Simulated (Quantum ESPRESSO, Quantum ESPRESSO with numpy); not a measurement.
# Mg3ZnO4 (ordered alloy, x = 0.25, cubic ordering, run in its primitive cell, cell built by hand): band edges, effective masses and transport, part 6 of 6

How do electrons and holes move in Mg3ZnO4 (ordered alloy, x = 0.25, cubic ordering, run in its primitive cell, cell built by hand)? Find the band edges, their curvature and the transport coefficients against doping.

Quantum ESPRESSO 7.5; DFT PBEsol, scalar-relativistic, plane waves, GBRV ultrasoft pseudopotentials.

So far, gap on the ground-state mesh (eV): step 2 (a first look on a coarse mesh) 2.24; step 3 (relaxation) 2.24. The relaxed cell has a = 4.230 Å (conventional setting).

The structure was built from a prototype and need not be the compound's stable phase.

## 7. Curvature at the band edges

Central differences along 13 directions give the curvature at each extremum. Two step lengths are used, which the caption names.

The input, bands.in:

```
 &control
  verbosity = 'high'
    calculation='bands',
    prefix='x',
    outdir='./tmp',
    pseudo_dir='./pseudo',
 /
 &system
  nbnd = 51
    ibrav=0,
    nat=8,
    ntyp=3,
    ecutwfc=45.0,
    ecutrho=270.0,
    occupations='fixed',
 /
 &electrons
  diago_full_acc = .true.
  diago_thr_init = 1.0d-9
    conv_thr=1.0d-12,
    mixing_beta=0.7,
    electron_maxstep=100,
 /
ATOMIC_SPECIES
 Zn     65.3800  Zn.upf
 Mg     24.3050  Mg.upf
 O      15.9990  O.upf
CELL_PARAMETERS angstrom
     4.229553658    0.000000000    0.000000000
     0.000000000    4.229553658    0.000000000
     0.000000000    0.000000000    4.229553658
ATOMIC_POSITIONS crystal
 Zn     0.000000000   0.000000000   0.000000000
 Mg     0.000000000   0.500000000   0.500000000
 Mg     0.500000000   0.000000000   0.500000000
 Mg     0.500000000   0.500000000   0.000000000
 O      0.500000000   0.500000000   0.500000000
 O      0.500000000   0.000000000   0.000000000
 O      0.000000000   0.500000000   0.000000000
 O      0.000000000   0.000000000   0.500000000
K_POINTS crystal
 106
   0.000000000  0.000000000  0.000000000 1
   0.005385235  0.000000000  0.000000000 1
   0.000000000  0.005385235  0.000000000 1
   0.000000000  0.000000000  0.005385235 1
   0.003807936  0.003807936  0.000000000 1
   0.003807936 -0.003807936  0.000000000 1
   0.003807936  0.000000000  0.003807936 1
   0.003807936  0.000000000 -0.003807936 1
      [... 98 more points cut here ...]
```

Run with:

```sh
$ OMP_NUM_THREADS=1 mpirun -n 8 pw.x -nk 8 -in bands.in > bands.out
```

Output:

```text
[banner, memory and clock lines left out]
Program PWSCF v.7.5

     Atomic positions and unit cell read from directory:
     ./tmp/x.save/

     Message from routine setup:
     using ibrav=0 with symmetry is DISCOURAGED, use correct ibrav instead

     G-vector sticks info

     bravais-lattice index     =            0
     lattice parameter (alat)  =       7.9927  a.u.
     unit-cell volume          =     510.5993 (a.u.)^3
     number of atoms/cell      =            8
     number of atomic types    =            3
     number of electrons       =        74.00
     number of Kohn-Sham states=           51
     kinetic-energy cutoff     =      45.0000  Ry
     charge density cutoff     =     270.0000  Ry
     Exchange-correlation= SLA  PW   PSX  PSC
                           (   1   4  10   8   0   0   0)

     celldm(1)=   7.992698  celldm(2)=   0.000000  celldm(3)=   0.000000
     celldm(4)=   0.000000  celldm(5)=   0.000000  celldm(6)=   0.000000

     crystal axes: (cart. coord. in units of alat)
               a(1) = (   1.000000   0.000000   0.000000 )
               a(2) = (   0.000000   1.000000   0.000000 )
               a(3) = (   0.000000   0.000000   1.000000 )

     reciprocal axes: (cart. coord. in units 2 pi/alat)
               b(1) = (  1.000000  0.000000  0.000000 )
               b(2) = (  0.000000  1.000000  0.000000 )
               b(3) = (  0.000000  0.000000  1.000000 )

     PseudoPot. # 1 for Zn read from file:
     ./pseudo/Zn.upf
     Pseudo is Ultrasoft, Zval = 20.0
     Using radial grid of  943 points,  6 beta functions with:
                l(1) =   0
                l(2) =   0
                l(3) =   1
                l(4) =   1
                l(5) =   2
                l(6) =   2
     Q(r) pseudized with  8 coefficients,  rinner =    1.100   1.100   1.100
                                                       1.100   1.100

     PseudoPot. # 2 for Mg read from file:
     ./pseudo/Mg.upf
     Pseudo is Ultrasoft, Zval = 10.0
     Using radial grid of  821 points,  7 beta functions with:
                l(1) =   0
                l(2) =   0
                l(3) =   0
                l(4) =   1
                l(5) =   1
                l(6) =   2
                l(7) =   2
     Q(r) pseudized with  8 coefficients,  rinner =    1.200   1.200   1.200
                                                       1.200   1.200

     PseudoPot. # 3 for O  read from file:
     ./pseudo/O.upf
     Pseudo is Ultrasoft + core correction, Zval =  6.0
     Using radial grid of  737 points,  5 beta functions with:
                l(1) =   0
                l(2) =   0
                l(3) =   1
                l(4) =   1
                l(5) =   2
     Q(r) pseudized with  8 coefficients,  rinner =    0.900   0.900   0.900
                                                       0.900   0.900

     atomic species   valence    mass     pseudopotential
     Zn               20.00    65.38000     Zn( 1.00)
     Mg               10.00    24.30500     Mg( 1.00)
     O                 6.00    15.99900     O ( 1.00)

     48 Sym. Ops., with inversion, found

   Cartesian axes

     site n.     atom                  positions (alat units)
         1        Zn     tau(   1) = (   0.0000000   0.0000000   0.0000000  )
         2        Mg     tau(   2) = (   0.0000000   0.5000000   0.5000000  )
         3        Mg     tau(   3) = (   0.5000000   0.0000000   0.5000000  )
         4        Mg     tau(   4) = (   0.5000000   0.5000000   0.0000000  )
         5        O      tau(   5) = (   0.5000000   0.5000000   0.5000000  )
         6        O      tau(   6) = (   0.5000000   0.0000000   0.0000000  )
         7        O      tau(   7) = (   0.0000000   0.5000000   0.0000000  )
         8        O      tau(   8) = (   0.0000000   0.0000000   0.5000000  )

   Crystallographic axes

     site n.     atom                  positions (cryst. coord.)
         1        Zn     tau(   1) = (  0.0000000  0.0000000  0.0000000  )
         2        Mg     tau(   2) = (  0.0000000  0.5000000  0.5000000  )
         3        Mg     tau(   3) = (  0.5000000  0.0000000  0.5000000  )
         4        Mg     tau(   4) = (  0.5000000  0.5000000  0.0000000  )
         5        O      tau(   5) = (  0.5000000  0.5000000  0.5000000  )
         6        O      tau(   6) = (  0.5000000  0.0000000  0.0000000  )
         7        O      tau(   7) = (  0.0000000  0.5000000  0.0000000  )
         8        O      tau(   8) = (  0.0000000  0.0000000  0.5000000  )

     number of k points=   106
                       cart. coord. in units 2pi/alat
        k(    1) = (   0.0000000   0.0000000   0.0000000), wk =   0.0188679
        k(    2) = (   0.0053852   0.0000000   0.0000000), wk =   0.0188679
        k(    3) = (   0.0000000   0.0053852   0.0000000), wk =   0.0188679
        k(    4) = (   0.0000000   0.0000000   0.0053852), wk =   0.0188679
        k(    5) = (   0.0038079   0.0038079   0.0000000), wk =   0.0188679
        k(    6) = (   0.0038079  -0.0038079   0.0000000), wk =   0.0188679
        [...]

                       cryst. coord.
        k(    1) = (   0.0000000   0.0000000   0.0000000), wk =   0.0188679
        k(    2) = (   0.0053852   0.0000000   0.0000000), wk =   0.0188679
        k(    3) = (   0.0000000   0.0053852   0.0000000), wk =   0.0188679
        k(    4) = (   0.0000000   0.0000000   0.0053852), wk =   0.0188679
        k(    5) = (   0.0038079   0.0038079   0.0000000), wk =   0.0188679
        k(    6) = (   0.0038079  -0.0038079   0.0000000), wk =   0.0188679
        [...]

     Dense  grid:    38161 G-vectors     FFT dimensions: (  45,  45,  45)

     Smooth grid:    20815 G-vectors     FFT dimensions: (  36,  36,  36)

     Dynamical RAM for                 wfc:       2.03 MB

     Dynamical RAM for     wfc (w. buffer):       2.03 MB

     Dynamical RAM for           str. fact:       1.75 MB

     Dynamical RAM for           local pot:       0.00 MB

     Dynamical RAM for          nlocal pot:       5.04 MB

     Dynamical RAM for                qrad:       5.28 MB

     Dynamical RAM for          rho,v,vnew:       3.83 MB

     Dynamical RAM for           G-vectors:       2.34 MB

     Dynamical RAM for          h,s,v(r/c):       0.48 MB

     Dynamical RAM for          <psi|beta>:       0.10 MB

     Dynamical RAM for                 psi:       4.05 MB

     Dynamical RAM for                hpsi:       4.05 MB

     Dynamical RAM for                spsi:       4.05 MB

     Dynamical RAM for      wfcinit/wfcrot:       4.11 MB

     Dynamical RAM for           addusdens:      15.72 MB

     Check: negative core charge=   -0.000003

     The potential is recalculated from file :
     ./tmp/x.save/charge-density

     Starting wfcs are   44 randomized atomic wfcs +    7 random wfcs

     Band Structure Calculation
     Davidson diagonalization with overlap

     Computing kpt #:     1  of    14 on this pool

     Computing kpt #:     2  of    14 on this pool

     Computing kpt #:     3  of    14 on this pool

     Computing kpt #:     4  of    14 on this pool

     Computing kpt #:     5  of    14 on this pool

     Computing kpt #:     6  of    14 on this pool

     Computing kpt #:     7  of    14 on this pool

     Computing kpt #:     8  of    14 on this pool

     Computing kpt #:     9  of    14 on this pool

     Computing kpt #:    10  of    14 on this pool

     Computing kpt #:    11  of    14 on this pool

     Computing kpt #:    12  of    14 on this pool

     Computing kpt #:    13  of    14 on this pool

     Computing kpt #:    14  of    14 on this pool

     ethr =  1.00E-09,  avg # of iterations = 20.5

     End of band structure calculation

          k = 0.0000 0.0000 0.0000 (  2553 PWs)   bands (ev):

  -113.8181 -68.1807 -68.1807 -68.1807 -63.3961 -63.3876 -63.3876 -30.3976
   -30.3976 -30.3976 -30.3664 -30.3664 -30.3664 -30.3469 -30.3469 -30.3469
    -8.7446  -7.2160  -7.2160  -7.0670   4.2390   4.2390   4.2390   4.6848
     4.6848   4.6848   5.1249   5.1249   6.9561   6.9561   6.9561   7.1306
     7.1306   7.1306   8.4393   8.4393   8.4393  11.8280  15.5662  18.2047
    18.2047  18.2047  18.3441  18.3441  21.0809  21.0809  21.0809  24.9722
    24.9722  24.9722  26.1863

          k = 0.0054 0.0000 0.0000 (  2553 PWs)   bands (ev):

  -113.8181 -68.1807 -68.1807 -68.1807 -63.3961 -63.3876 -63.3876 -30.3976
   -30.3976 -30.3976 -30.3664 -30.3664 -30.3664 -30.3469 -30.3469 -30.3469
    -8.7445  -7.2161  -7.2160  -7.0670   4.2387   4.2390   4.2390   4.6848
     4.6849   4.6849   5.1249   5.1249   6.9560   6.9560   6.9562   7.1305
     7.1306   7.1306   8.4386   8.4392   8.4392  11.8289  15.5667  18.2049
    18.2050  18.2050  18.3442  18.3446  21.0808  21.0808  21.0808  24.9698
    24.9721  24.9721  26.1853

          k = 0.0000 0.0054 0.0000 (  2553 PWs)   bands (ev):

  -113.8181 -68.1807 -68.1807 -68.1807 -63.3961 -63.3876 -63.3876 -30.3976
   -30.3976 -30.3976 -30.3664 -30.3664 -30.3664 -30.3469 -30.3469 -30.3469
    -8.7445  -7.2161  -7.2160  -7.0670   4.2387   4.2390   4.2390   4.6848
     4.6849   4.6849   5.1249   5.1249   6.9560   6.9560   6.9562   7.1305
[...]
24.9721  24.9721  26.1853

          k = 0.0000 0.0000 0.0054 (  2553 PWs)   bands (ev):

[...]
7.1306   7.1306   8.4386   8.4392   8.4392  11.8289  15.5667  18.2049
    18.2050  18.2050  18.3442  18.3446  21.0808  21.0808  21.0808  24.9698
    24.9721  24.9721  26.1853

     [... levels at further points cut ...]
          k = 0.0311-0.5311-0.5311 (  2603 PWs)   bands (ev):

  -113.8181 -68.1809 -68.1807 -68.1807 -63.3908 -63.3904 -63.3901 -30.3979
   -30.3972 -30.3742 -30.3739 -30.3711 -30.3686 -30.3669 -30.3472 -30.3469
    -7.5956  -7.4905  -7.4694  -7.2926   3.2253   3.6992   3.7375   4.3245
     4.3280   5.0339   5.0513   5.6483   6.2153   6.2389   6.5944   7.0492
     7.0971   7.7830   7.8362   7.8823   9.5621  16.7325  17.3192  17.3666
    17.9089  19.4911  20.1385  20.1862  20.5447  20.5904  21.8475  21.8753
    22.3945  24.8128  24.8227

     XML data file, pseudopotentials, collected wavefunctions
```

The job ended after 27 s (8 MPI ranks of Arm Neoverse N1, shared host; peak memory 0.08 GiB; 3.6 min of CPU time).

This step gave:

```
gap                             : 2.240 eV
least direct gap at the extrema : 3.389 eV
```

Principal masses from central differences at 0.008 and 0.03 1/Å; none where several bands meet, where no mass tensor could be fitted or where the gap at the point is too small for a parabola; 0.04 and 0.08 1/Å away from Γ, extrapolated to zero step, since the plane-wave count jumps with k. Band extrema:

| band | point | k1 | k2 | k3 | valleys in the zone | degeneracy | E - E_VBM (eV) | direct gap there (eV) | m1 (m_e) | m2 (m_e) | m3 (m_e) | DOS mass of one valley (m_e) | conductivity mass (m_e) | non-parabolicity (1/eV) |
| --- | --- | --- | --- | --- | --- | --- | --- | --- | --- | --- | --- | --- | --- | --- |
| conduction | Γ | 0 | 0 | 0 | 1 | 1 | 2.24 | 3.389 | 0.274 | 0.274 | 0.274 | 0.274 | 0.274 | - |
| valence | M | 0 | -0.5 | -0.5 | 3 | 1 | 0 | 7.316 | - | - | - | - | - | - |

Cartesian directions of the cell. Directional masses, by row:

| band | point | branch from the edge | offset from the edge (eV) | m along 100 (m_e) | m along 010 (m_e) | m along 001 (m_e) | m along 110 (m_e) | m along 101 (m_e) | m along 011 (m_e) | m along 111 (m_e) |
| --- | --- | --- | --- | --- | --- | --- | --- | --- | --- | --- |
| conduction | Γ | 1 | 0 | 0.274 | 0.274 | 0.274 | 0.274 | 0.274 | 0.274 | 0.274 |
| valence | M | 1 | 0 | - | 0.625 | 0.625 | 1.25 | 1.25 | 0.626 | 0.937 |

The band alignment (eV, zero at the valence-band maximum):

|  | energy (eV) |
| --- | --- |
| conduction Γ | 2.24 |
| valence M | 0.00 |

The refined gap is 2.240 eV, within a few meV of the value on the ground-state mesh.

## 8. Boltzmann transport at constant relaxation time

Boltzmann transport with one relaxation time: doping only moves the chemical potential, and τ drops out of the Seebeck and Hall coefficients.

This step: DFT PBEsol, scalar-relativistic, plane waves, GBRV ultrasoft pseudopotentials (Quantum ESPRESSO with numpy post-processing).

Numbers from this step:

```yaml
hole_density_of_states_mass_at_300_k: 6.44 m_e, all valleys
electron_density_of_states_mass_at_300_k: 0.276 m_e, all valleys; rough where light
gap_used: 2.240 eV
```

Rigid bands, constant relaxation time; rows that the mesh does not resolve are left out; x, y and z agree. Transport, by row, the first 40 of 46 rows:

| T (K) | doping (cm^-3, + holes) | mu - E_VBM (eV) | S x (uV/K) | sigma/tau x (1/(Ω m s)) | kappa_e/tau x (W/(m K s)) | S² sigma/tau x (W/(m K² s)) | R_H, B along z (cm³/C) | Lorenz number (1e-8 V²/K²) | conductivity mass (m_e) | minority/majority carriers | mean S with tau ~ 1/DOS (uV/K) |
| --- | --- | --- | --- | --- | --- | --- | --- | --- | --- | --- | --- |
| 300 | -1.00e21 | 3.272 | -10.1 | 6.44e19 | 4.80e14 | 6.53e9 | -0.00626 | 2.48 | 0.437 | 4.40e-56 | -2.1 |
| 300 | -3.00e20 | 2.76 | -20 | 2.39e19 | 1.74e14 | 9.58e9 | -0.0208 | 2.43 | 0.354 | 6.00e-47 | -9.4 |
| 300 | -1.00e20 | 2.504 | -40.2 | 8.92e18 | 6.32e13 | 1.44e10 | -0.0623 | 2.36 | 0.316 | 3.50e-42 | -22.4 |
| 300 | -3.00e19 | 2.359 | -83.7 | 2.86e18 | 1.88e13 | 2.00e10 | -0.208 | 2.19 | 0.296 | 3.20e-39 | -51.5 |
| 300 | -3.00e18 | 2.242 | -238.1 | 2.97e17 | 1.71e12 | 1.69e10 | -2.08 | 1.91 | 0.284 | 2.90e-36 | -194.9 |
| 300 | -1.00e18 | 2.209 | -328.6 | 9.95e16 | 5.58e11 | 1.07e10 | -6.24 | 1.87 | 0.283 | 3.20e-35 | -282.9 |
| 300 | -1.00e17 | 2.147 | -525.1 | 9.97e15 | 5.53e10 | 2.75e9 | -62.4 | 1.85 | 0.283 | 3.40e-33 | -478.1 |
| 300 | 1.00e17 | 0.215 | 885.9 | 3.12e15 | 1.34e10 | 2.45e9 | 45.3 | 1.43 | 0.903 | 3.50e-33 | 880.6 |
| 300 | 1.00e18 | 0.1555 | 687.4 | 3.12e16 | 1.34e11 | 1.47e10 | 4.53 | 1.43 | 0.903 | 3.50e-35 | 682.2 |
| 300 | 3.00e18 | 0.127 | 592.8 | 9.36e16 | 4.02e11 | 3.29e10 | 1.51 | 1.43 | 0.903 | 3.90e-36 | 587.5 |
| 300 | 1.00e19 | 0.0957 | 489 | 3.12e17 | 1.34e12 | 7.46e10 | 0.452 | 1.44 | 0.904 | 3.40e-37 | 483.8 |
| 300 | 3.00e19 | 0.0666 | 394.3 | 9.35e17 | 4.05e12 | 1.45e11 | 0.151 | 1.44 | 0.904 | 3.70e-38 | 389.1 |
| 300 | 1.00e20 | 0.0332 | 290.5 | 3.11e18 | 1.38e13 | 2.63e11 | 0.045 | 1.48 | 0.905 | 3.10e-39 | 285.5 |
| 300 | 3.00e20 | -0.002 | 196.2 | 9.29e18 | 4.37e13 | 3.58e11 | 0.0148 | 1.57 | 0.91 | 2.60e-40 | 191.5 |
| 300 | 1.00e21 | -0.0604 | 98.2 | 3.01e19 | 1.68e14 | 2.91e11 | 0.00431 | 1.86 | 0.935 | 8.20e-42 | 94.7 |
| 600 | -1.00e21 | 3.269 | -20.7 | 6.47e19 | 9.39e14 | 2.76e10 | -0.00622 | 2.42 | 0.436 | 2.90e-28 | -5.5 |
| 600 | -3.00e20 | 2.755 | -41 | 2.38e19 | 3.37e14 | 4.00e10 | -0.0208 | 2.36 | 0.356 | 2.00e-23 | -20.3 |
| 600 | -1.00e20 | 2.496 | -78.4 | 8.80e18 | 1.17e14 | 5.41e10 | -0.0625 | 2.22 | 0.32 | 9.00e-21 | -44.3 |
| 600 | -3.00e19 | 2.341 | -146.7 | 2.79e18 | 3.38e13 | 6.00e10 | -0.208 | 2.02 | 0.303 | 6.00e-19 | -100.7 |
| 600 | -1.00e19 | 2.253 | -227.8 | 9.49e17 | 1.09e13 | 4.92e10 | -0.625 | 1.91 | 0.297 | 9.80e-18 | -178.4 |
| 600 | -3.00e18 | 2.18 | -326.2 | 2.87e17 | 3.21e12 | 3.05e10 | -2.08 | 1.87 | 0.295 | 1.40e-16 | -275.2 |
| 600 | -1.00e18 | 2.119 | -419.3 | 9.59e16 | 1.07e12 | 1.69e10 | -6.25 | 1.85 | 0.294 | 1.30e-15 | -367.7 |
| 600 | -1.00e17 | 1.999 | -617 | 9.60e15 | 1.06e11 | 3.65e9 | -62.5 | 1.84 | 0.294 | 1.30e-13 | -565.1 |
| 600 | 1.00e17 | 0.4663 | 943.8 | 2.98e15 | 2.50e10 | 2.66e9 | 44.2 | 1.4 | 0.944 | 1.30e-13 | 939.5 |
| 600 | 1.00e18 | 0.3473 | 745.4 | 2.98e16 | 2.50e11 | 1.66e10 | 4.42 | 1.4 | 0.944 | 1.30e-15 | 741.1 |
| 600 | 3.00e18 | 0.2904 | 650.7 | 8.96e16 | 7.51e11 | 3.79e10 | 1.47 | 1.4 | 0.944 | 1.50e-16 | 646.4 |
| 600 | 1.00e19 | 0.2279 | 546.9 | 2.98e17 | 2.50e12 | 8.93e10 | 0.442 | 1.4 | 0.944 | 1.30e-17 | 542.7 |
| 600 | 3.00e19 | 0.1705 | 452.3 | 8.95e17 | 7.53e12 | 1.83e11 | 0.147 | 1.4 | 0.945 | 1.50e-18 | 448 |
| 600 | 1.00e20 | 0.106 | 348.5 | 2.98e18 | 2.53e13 | 3.62e11 | 0.0442 | 1.42 | 0.946 | 1.30e-19 | 344.3 |
| 600 | 3.00e20 | 0.0428 | 254 | 8.88e18 | 7.81e13 | 5.73e11 | 0.0147 | 1.46 | 0.952 | 1.20e-20 | 250 |
| 600 | 1.00e21 | -0.0437 | 151.8 | 2.90e19 | 2.82e14 | 6.67e11 | 0.00439 | 1.62 | 0.973 | 7.00e-22 | 148.5 |
| 900 | -3.00e20 | 2.746 | -61 | 2.36e19 | 4.84e14 | 8.75e10 | -0.0208 | 2.28 | 0.359 | 1.70e-15 | -31.6 |
| 900 | -1.00e20 | 2.48 | -111.7 | 8.64e18 | 1.64e14 | 1.08e11 | -0.0626 | 2.1 | 0.326 | 1.60e-13 | -69.1 |
| 900 | -3.00e19 | 2.309 | -192.3 | 2.72e18 | 4.75e13 | 1.00e11 | -0.209 | 1.94 | 0.311 | 4.90e-12 | -140.5 |
| 900 | -1.00e19 | 2.199 | -278.9 | 9.20e17 | 1.55e13 | 7.16e10 | -0.626 | 1.88 | 0.306 | 6.10e-11 | -224.6 |
| 900 | -3.00e18 | 2.096 | -379.7 | 2.78e17 | 4.62e12 | 4.01e10 | -2.09 | 1.85 | 0.304 | 7.60e-10 | -324.3 |
| 900 | -1.00e18 | 2.009 | -473.5 | 9.28e16 | 1.54e12 | 2.08e10 | -6.26 | 1.84 | 0.304 | 7.10e-9 | -417.8 |
| 900 | -1.00e17 | 1.829 | -671.5 | 9.28e15 | 1.54e11 | 4.19e9 | -62.6 | 1.84 | 0.304 | 7.20e-7 | -615.7 |
| 900 | 1.00e17 | 0.7316 | 977.1 | 2.86e15 | 3.49e10 | 2.74e9 | 44.6 | 1.35 | 0.984 | 7.20e-7 | 973 |
| 900 | 1.00e18 | 0.553 | 778.7 | 2.86e16 | 3.49e11 | 1.74e10 | 4.46 | 1.35 | 0.984 | 7.20e-9 | 774.9 |

Mean of the diagonal. Table of Seebeck coefficient by p-type doping:

| p-type doping (cm^-3) | 300 K (μV/K) | 600 K (μV/K) | 900 K (μV/K) |
| --- | --- | --- | --- |
| 1.0e17 | 886 | 944 | 977 |
| 1.0e18 | 687 | 745 | 779 |
| 3.0e18 | 593 | 651 | 684 |
| 1.0e19 | 489 | 547 | 580 |
| 3.0e19 | 394 | 452 | 486 |
| 1.0e20 | 290 | 348 | 382 |
| 3.0e20 | 196 | 254 | 287 |
| 1.0e21 | 98.2 | 152 | 184 |

The density of states has structure finer than the step of the table below, so its rows give means over 0.2 eV, whole bins alone (the curve runs from -1.5 to 3.74 eV). Peaks (eV: height): -1.16: 4.43, -0.94: 2.61, -0.86: 2.58, -0.80: 2.01, -0.66: 2.15, -0.60: 1.73.

Density of states against energy, zero at the valence-band maximum; means over each step:

energy (eV), density of states (states/eV/cell) and a bar:
```
     -1.4       2.97 ###########################
     -1.2       3.33 ##############################
     -1.0       2.18 ####################
     -0.8       1.61 ##############
     -0.6       1.42 #############
     -0.4       1.30 ############
     -0.2       1.26 ###########
      0.0       0.61 #####
      0.2       0.00 
      0.4       0.00 
      0.6       0.00 
      0.8       0.00 
      1.0       0.00 
      1.2       0.00 
      1.4       0.00 
      1.6       0.00 
      1.8       0.00 
      2.0       0.00 
      2.2       0.00 
      2.4       0.03 
      2.6       0.06 
      2.8       0.08 #
      3.0       0.10 #
      3.2       0.12 #
      3.4       0.16 #
      3.6       0.18 ##
```

Settings: bands on 12×12×12 points, 599 star functions (5 a point), sums on 77×77×77; no shift of the gap.

The thermal density-of-states mass of electrons, 0.28 mₑ, agrees with 0.27 mₑ from the curvature and the valley count.

## 9. Summary of results

| Item | Value |
| --- | --- |
| gap | 2.240 eV, indirect |
| valence-band maximum | M |
| conduction-band minimum | Γ |
| electron masses (mₑ) | 0.274, 0.274, 0.274 |
| hole valleys | 3 |
| hole masses along [100], from the top branch down (mₑ) |  |
| hole masses along [111], from the top branch down (mₑ) | 0.937 |
| Seebeck coefficient at 300 K, p-type 1e19 cm⁻³ (x, y, z) | 489, 489, 489 µV/K |

**Reading.** Mg3ZnO4 (ordered alloy, x = 0.25, cubic ordering, run in its primitive cell, cell built by hand) has an indirect gap of 2.24 eV at this level, from M to Γ, with conductivity masses of 0.27 mₑ (from the curvature) for electrons and 0.90 mₑ (thermal average) for holes. The conduction valley is nearly isotropic. At 1e20 cm⁻³ and 300 K the power factor over τ is larger for holes, by a factor of 18; equal relaxation times are assumed, which favours heavy bands. Between 1e17 and 1e18 cm⁻³ the Seebeck coefficient of holes falls by 198 µV/K, the (k/e) ln 10 = 198 µV/K a decade of a non-degenerate gas. At 300 K and 1e18 cm⁻³ the holes give a Lorenz number of 1.43e-8 V²/K², against 1.86e-8 for one parabolic band: bands that are flat along one direction or narrow against kT pull it down (1.49e-8 in two dimensions). Semilocal functionals usually give gaps that are too small, and light masses that are too light along with them. One small ordered cell stands for the alloy; a random alloy has other splittings and another bowing.

[Launcher and loader lines and one remark on files are left out of these logs.]

[Logs are printed without paths, hosts, clocks, repeated set-up lines and the standing remarks that a program may print on its own settings, such as how far it seeks lower states.]

[Hosts, paths, dates, database ids (printed as entryN), source tags and the programs' standing remarks are cut or masked in the printed files.]
